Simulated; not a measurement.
Records of electronic-structure calculations.

### Phonon-limited resistivity of Mg-Sc stack of (100) layers

The cell holds 2 atoms: 1 Mg and 1 Sc. Cell: a = 3.091 Å, b = 3.091 Å, c = 28.443 Å, α = 90.0°, β = 90.0°, γ = 90.0°. Vacuum lies along c.

```yaml
method: DFT PBEsol, scalar-relativistic, plane waves, PAW; PAW set soft_1
program: unnamed code
settings_of_one_run: cutoff 420 eV, 6×6×1 k-mesh, Methfessel-Paxton occupations, smearing width 0.2 eV, 8×8×1 scattering mesh, electron occupations off, 2×2×1 q-mesh, PAW set soft 1
cost: 7 runs, 2.8 min in all on 4 threads of Arm Neoverse V1, shared host (the runs of this entry)
notes: Values taken over the cell’s volume include its vacuum. The resistivity is not converged: the component that moves most changes by 167 % between the two finest meshes at 300 K. The structure is a hand-built model. A finer rung stopped at an imaginary mode of its scattering step, so the stability of the lattice, and with it these numbers, is not settled. In the run quoted no mode is imaginary at the wavevectors of the 2×2×1 mesh; another run of the session found or stopped at an imaginary mode. Only scattering by harmonic phonons counts; impurities, grain boundaries and thermal expansion are left out. The structure was built by hand as an ordered model, and its stability against other phases was not tested.
run: PBEsol, q 2×2×1, k 6×6×1, scattering 8×8×1
coupling_constant_lambda: 1.18
log_mean_phonon_energy_omega_log: 6.44 meV
states_at_the_fermi_level: 2.04 states/eV/spin/cell
sheet_resistance_at_300_k: 1624 Ω per square
change_between_its_two_finest_scattering_meshes: λ 32 %, resistivity at 300 K 167 %
time_of_that_run: 44 s
```

On the last rung that gave a resistivity at the base settings (q 2×2×1, k 6×6×1, scattering 8×8×1), Mg-Sc stack of (100) layers has λ = 1.2 and a phonon-limited sheet resistance of 1624 Ω per square at 300 K. The coupling constant from the curve is λ = 1.2; modes below 9.10 meV give half.

[Logs are printed without paths, hosts, clocks, repeated set-up lines and the standing remarks that a program may print on its own settings, such as how far it seeks lower states.]

[Hosts, paths, dates, database ids (printed as entryN), source tags and the programs' standing remarks are cut or masked in the printed files.]
